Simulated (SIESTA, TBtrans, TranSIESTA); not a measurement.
# Sc chain with one Mg atom in line: electron transport, part 2 of 2

Wanted: T(E) and the current-voltage curve of Sc chain with one Mg atom in line. The current runs along the third cell vector; the first and last atoms are layers of the leads.

SIESTA 5.4.2, TranSIESTA 5.4.2 and TBtrans 5.4.2; LDA, numerical atomic orbitals (DZP), PseudoDojo norm-conserving files converted to PSML; Green functions with half-infinite leads (the session's first sound run).

So far, transmission at the Fermi level: step 4 (T(E) at 0 V) 2.18; step 6 (bias -0.3 V) 1.56; step 8 (bias -0.6 V) 0.111.

### 9. Self-consistent junction under bias, bias -0.9 V

This step: LDA, numerical atomic orbitals (DZP), PseudoDojo norm-conserving files converted to PSML; open system by non-equilibrium Green functions (TranSIESTA 5.4.2).

The bias moves on to -0.9 V from the last converged density.

DEV.fdf reads:

```
SystemLabel DEV
NumberOfAtoms 11
NumberOfSpecies 2
%block ChemicalSpeciesLabel
  1 21 Sc
  2 12 Mg
%endblock ChemicalSpeciesLabel
LatticeConstant 1.0 Ang
%block LatticeVectors
  9.000000 0.000000 0.000000
  0.000000 9.000000 0.000000
  0.000000 0.000000 30.991000
%endblock LatticeVectors
AtomicCoordinatesFormat Ang
%block AtomicCoordinatesAndAtomicSpecies
  4.500000 4.500000 1.400000 1
  4.500000 4.500000 4.200000 1
  4.500000 4.500000 7.000000 1
  4.500000 4.500000 9.800000 1
  4.500000 4.500000 12.600000 1
  4.500000 4.500000 15.495500 2
  4.500000 4.500000 18.391000 1
  4.500000 4.500000 21.191000 1
  4.500000 4.500000 23.991000 1
  4.500000 4.500000 26.791000 1
  4.500000 4.500000 29.591000 1
%endblock AtomicCoordinatesAndAtomicSpecies
XC.Functional LDA
XC.Authors PW92
PAO.BasisSize DZP
PAO.EnergyShift 0.01 Ry
PAO.SplitNorm 0.15
Mesh.Cutoff 300 Ry
ElectronicTemperature 300 K
Spin non-polarized
MaxSCFIterations 120
SCF.MustConverge true
SCF.DM.Tolerance 0.002
SCF.H.Tolerance 0.03 eV
TS.SCF.DM.Tolerance 0.0001
TS.SCF.H.Tolerance 3.675e-04 Ry
SCF.Mixer.Method Pulay
SCF.Mixer.Weight 0.1
SCF.Mixer.History 4
WriteMullikenPop 1
%block kgrid.MonkhorstPack
  1 0 0 0.0
  0 1 0 0.0
  0 0 5 0.0
%endblock kgrid.MonkhorstPack
%block TS.Elecs
  Left
  Right
%endblock TS.Elecs
%block TS.Elec.Left
  HS ELEC.TSHS
  chemical-potential Left
  semi-inf-direction -A3
  electrode-position 1
  bulk true
  Eta 0.0001 eV
  Out-of-core true
  tbt.Out-of-core false
%endblock TS.Elec.Left
%block TS.Elec.Right
  HS ELEC.TSHS
  chemical-potential Right
  semi-inf-direction +A3
  electrode-position end -1
  bulk true
  Eta 0.0001 eV
  Out-of-core true
  tbt.Out-of-core false
%endblock TS.Elec.Right
%block TS.ChemPots
  Left
  Right
%endblock TS.ChemPots
%block TS.ChemPot.Left
  mu V/2
  contour.eq
    begin
      C-Left
      T-Left
    end
%endblock TS.ChemPot.Left
%block TS.Contour.C-Left
  part circle
  from -100.0 eV + V/2 to -10 kT + V/2
  points 40
  method g-legendre
%endblock TS.Contour.C-Left
%block TS.Contour.T-Left
  part tail
  from prev to inf
  points 10
  method g-fermi
%endblock TS.Contour.T-Left
%block TS.ChemPot.Right
  mu -V/2
  contour.eq
    begin
      C-Right
      T-Right
    end
%endblock TS.ChemPot.Right
%block TS.Contour.C-Right
  part circle
  from -100.0 eV - V/2 to -10 kT - V/2
  points 40
  method g-legendre
%endblock TS.Contour.C-Right
%block TS.Contour.T-Right
  part tail
  from prev to inf
  points 10
  method g-fermi
%endblock TS.Contour.T-Right
TS.Elecs.Neglect.Principal true
TS.Contours.Eq.Pole 2.5 eV
%block TS.Contours.nEq
  neq
%endblock TS.Contours.nEq
%block TS.Contour.nEq.neq
  part line
  from -|V|/2 - 5 kT to |V|/2 + 5 kT
  delta 0.02 eV
  method mid-rule
%endblock TS.Contour.nEq.neq
SaveElectrostaticPotential true
DM.UseSaveDM true
SolutionMethod transiesta
TS.Voltage -0.9 eV
TS.SCF.dQ.Converge false
TS.Contours.nEq.Eta 0.005 eV
```

The run is started by

```
$ OMP_NUM_THREADS=1 mpirun -n 2 siesta DEV.fdf > main.scf-0.9.out
```

Elapsed: 85 s, on 2 MPI ranks of Intel Xeon Platinum 8259CL at 2.50GHz (Skylake/Cascade Lake), shared host; peak memory 0.84 GiB.

The potential energy less that at 0 V, bias -0.9 V oscillates, so the rows of the table below give means over windows of 2.77 Å about each position, cut where the curve ends. Its maxima inside the range that stand out by 2 % of the span (Å: eV): 9.9: -0.249, 11.2: -0.222, 12.6: -0.415, 18.4: 0.349, 21.1: 0.226, 23.7: 0.583. Its minima: 7.0: -0.504, 10.3: -0.310, 12.1: -0.453, 13.0: -0.483, 20.4: -1.01, 21.7: -0.372.

Electrostatic, mean over the points within 1.5 Å of the atoms' projections. Table of potential energy less that at 0 V, bias -0.9 V by z; means over each step:

| z (Å) | potential energy less that at 0 V, bias -0.9 V (eV) |
| --- | --- |
| 1.39 | -0.446 |
| 4.16 | -0.433 |
| 6.93 | -0.481 |
| 9.70 | -0.320 |
| 12.47 | -0.359 |
| 15.24 | 0.0624 |
| 18.01 | 0.0545 |
| 20.78 | -0.533 |
| 23.55 | 0.424 |
| 26.32 | 0.503 |
| 29.09 | 0.461 |

The open region is not held to a fixed charge; it ends 0.061 electron over neutrality, which can shift levels. The potential overshoots the leads' levels inside the junction.

### 10. The series together

Results by setting:

| bias (V) | excess charge of the open region (e) |
| --- | --- |
| -0.9 | 0.0611 |
| -0.6 | 0.0217 |
| -0.3 | 0.00452 |

The potential energy less that at 0 V (-0.9) oscillates, so the rows of the table below give means over windows of 2.77 Å about each position, cut where the curve ends. Its maxima inside the range that stand out by 2 % of the span (Å: eV): 9.9: -0.249, 11.2: -0.222, 12.6: -0.415, 18.4: 0.349, 21.1: 0.226, 23.7: 0.583. Its minima: 7.0: -0.504, 10.3: -0.310, 12.1: -0.453, 13.0: -0.483, 20.4: -1.01, 21.7: -0.372.

The runs together. The potential energy less that at 0 V by z; means over each step:

| z (Å) | -0.9 (eV) | -0.6 (eV) | -0.3 (eV) |
| --- | --- | --- | --- |
| 1.39 | -0.446 | -0.297 | -0.147 |
| 4.16 | -0.433 | -0.293 | -0.145 |
| 6.93 | -0.481 | -0.320 | -0.159 |
| 9.70 | -0.320 | -0.217 | -0.0990 |
| 12.47 | -0.359 | -0.266 | -0.128 |
| 15.24 | 0.0624 | -0.0793 | -0.0687 |
| 18.01 | 0.0545 | 0.00784 | 0.0460 |
| 20.78 | -0.533 | -0.345 | -0.0944 |
| 23.55 | 0.424 | 0.233 | 0.0857 |
| 26.32 | 0.503 | 0.319 | 0.153 |
| 29.09 | 0.461 | 0.303 | 0.148 |

### 11. Transmission and current under bias, bias -0.9 V

This step: LDA, numerical atomic orbitals (DZP), PseudoDojo norm-conserving files converted to PSML; open system by non-equilibrium Green functions (TBtrans 5.4.2).

TBT.fdf reads:

```
TS.Voltage -0.9 eV
%block TBT.k
  1 0 0 0.0
  0 1 0 0.0
  0 0 1 0.0
%endblock TBT.k
%block TBT.Contour.line
  from -2.0125 eV to 2.0125 eV
  delta 0.025 eV
  method mid-rule
%endblock TBT.Contour.line
TBT.T.Bulk true
TBT.DOS.Gf true
TBT.T.Eig 3
TBT.Elecs.Eta 0.0001 eV
TBT.DOS.A true
TBT.Current.Orb true
%include DEV.fdf
```

The run is started by

```
$ OMP_NUM_THREADS=1 mpirun -n 2 tbtrans TBT.fdf > main.tbt-0.9.out
```

Run time: 2.7 s. Hardware: 2 MPI ranks; peak memory 0.2 GiB.

One spin; bias -0.9 V; set to 0 where a lead has no channel. The transmission by energy, zero at the mean Fermi level:

| energy (eV) | transmission |
| --- | --- |
| -2.000 | 0.708 |
| -1.800 | 0.788 |
| -1.600 | 0.855 |
| -1.400 | 0.896 |
| -1.200 | 0.915 |
| -1.000 | 0.925 |
| -0.800 | 0.933 |
| -0.600 | 0.942 |
| -0.400 | 0.964 |
| -0.225 | 0.999 |
| -0.200 | 0.994 |
| 0.000 | 0.938 |
| 0.200 | 1.11 |
| 0.250 | 1.45 |
| 0.400 | 0.993 |
| 0.600 | 0.996 |
| 0.800 | 0.889 |
| 1.000 | 0.641 |
| 1.200 | 0.655 |
| 1.375 | 0.925 |
| 1.400 | 0.923 |
| 1.600 | 0.594 |
| 1.800 | 0.132 |
| 2.000 | 0 |

The current is -66.4 μA for both spins, so I/V is 0.953 G0. TBtrans prints one spin, half of that. It rests on the potential of the step before, which overshoots the leads' levels, so it shares that doubt.

### 12. Side by side

The runs compared:

| bias (V) | current (A, both spins) |
| --- | --- |
| -0.9 | -6.64e-5 |
| -0.6 | -5.46e-5 |
| -0.3 | -3.33e-5 |

The runs together. The transmission by energy, zero at the mean Fermi level:

| energy (eV) | -0.9 | -0.6 | -0.3 |
| --- | --- | --- | --- |
| -2.000 | 0.708 | 0.826 | 0.853 |
| -1.900 | 0.749 | 0.851 | 0.885 |
| -1.800 | 0.788 | 0.877 | 0.912 |
| -1.700 | 0.824 | 0.900 | 0.935 |
| -1.600 | 0.855 | 0.920 | 0.952 |
| -1.500 | 0.878 | 0.935 | 0.965 |
| -1.400 | 0.896 | 0.946 | 0.975 |
| -1.300 | 0.908 | 0.955 | 0.981 |
| -1.200 | 0.915 | 0.961 | 0.985 |
| -1.100 | 0.921 | 0.966 | 0.988 |
| -1.000 | 0.925 | 0.970 | 0.991 |
| -0.900 | 0.929 | 0.974 | 0.993 |
| -0.800 | 0.933 | 0.978 | 0.994 |
| -0.700 | 0.938 | 0.982 | 0.995 |
| -0.600 | 0.942 | 0.985 | 0.996 |
| -0.500 | 0.943 | 0.987 | 0.996 |
| -0.400 | 0.964 | 0.986 | 0.994 |
| -0.300 | 0.991 | 0.990 | 0.990 |
| -0.225 | 0.999 | 0.993 | 0.980 |
| -0.200 | 0.994 | 0.995 | 0.980 |
| -0.150 | 0.907 | 0.997 | 1.00 |
| -0.100 | 0.0696 | 0.988 | 1.26 |
| 0.000 | 0.938 | 0.111 | 1.56 |
| 0.100 | 0.973 | 1.20 | 1.60 |
| 0.200 | 1.11 | 1.77 | 1.88 |
| 0.250 | 1.45 | 2.10 | 2.03 |
| 0.300 | 0.987 | 2.39 | 2.19 |
| 0.375 | 0.992 | 2.59 | 2.40 |
| 0.400 | 0.993 | 2.50 | 2.47 |
| 0.500 | 0.998 | 0.990 | 2.73 |
| 0.525 | 0.999 | 0.991 | 2.76 |
| 0.600 | 0.996 | 0.988 | 0.943 |
| 0.700 | 0.969 | 0.967 | 0.924 |
| 0.800 | 0.889 | 0.919 | 0.902 |
| 0.900 | 0.766 | 0.850 | 0.876 |
| 1.000 | 0.641 | 0.776 | 0.847 |
| 1.100 | 0.490 | 0.708 | 0.816 |
| 1.200 | 0.655 | 0.643 | 0.787 |
| 1.300 | 0.863 | 0.708 | 0.760 |
| 1.375 | 0.925 | 0.897 | 0.739 |
| 1.400 | 0.923 | 0.925 | 0.726 |
| 1.500 | 0.811 | 0.896 | 0.962 |
| 1.600 | 0.594 | 0.721 | 0.937 |
| 1.700 | 0.339 | 0.508 | 0.777 |
| 1.800 | 0.132 | 0.308 | 0.741 |
| 1.900 | 0 | 0.130 | 0.606 |
| 2.000 | 0 | 0.0783 | 0.334 |

### 13. Current against voltage

This step: LDA, numerical atomic orbitals (DZP), PseudoDojo norm-conserving files converted to PSML; open system by non-equilibrium Green functions (SIESTA post-processed).

The currents of all voltages are gathered, beside the estimate that a fixed zero-bias T(E) would give.

The current through one cell, both spins by bias:

| bias (V) | self-consistent (μA) | from the zero-bias transmission (μA) |
| --- | --- | --- |
| 0.000 | 0 | 0 |
| -0.300 | -33.3 | -49.5 |
| -0.600 | -54.6 | -89.9 |
| -0.900 | -66.4 | -125 |

### 14. Summary of results

```json
{
 "conductance, first run": "2.17 G₀",
 "current at -0.9 V, first run": "-66.4 μA"
}
```

**Reading.** The junction conducts 2.17 G0 at zero bias and carries -66.4 μA at -0.9 V. The junction passes 55 % of what the lead's channels allow. At -0.9 V the self-consistent current is 0.53 times what the zero-bias transmission gives. Under bias the potential overshoots the leads' levels inside the junction. The geometry stands as built, unrelaxed; at zero bias the first case bears forces up to 1.4 eV/Å on atoms away from the electrode layers. No spin polarisation was allowed, although thin structures of Sc can carry moments. The leads are evenly spaced chains of single atoms, an idealisation: real ones can dimerise or buckle, and some carry moments.

[Logs are printed without paths, hosts, clocks, repeated set-up lines and the standing remarks that a program may print on its own settings, such as how far it seeks lower states.]

[Hosts, paths, dates, database ids (printed as entryN), source tags and the programs' standing remarks are cut or masked in the printed files.]
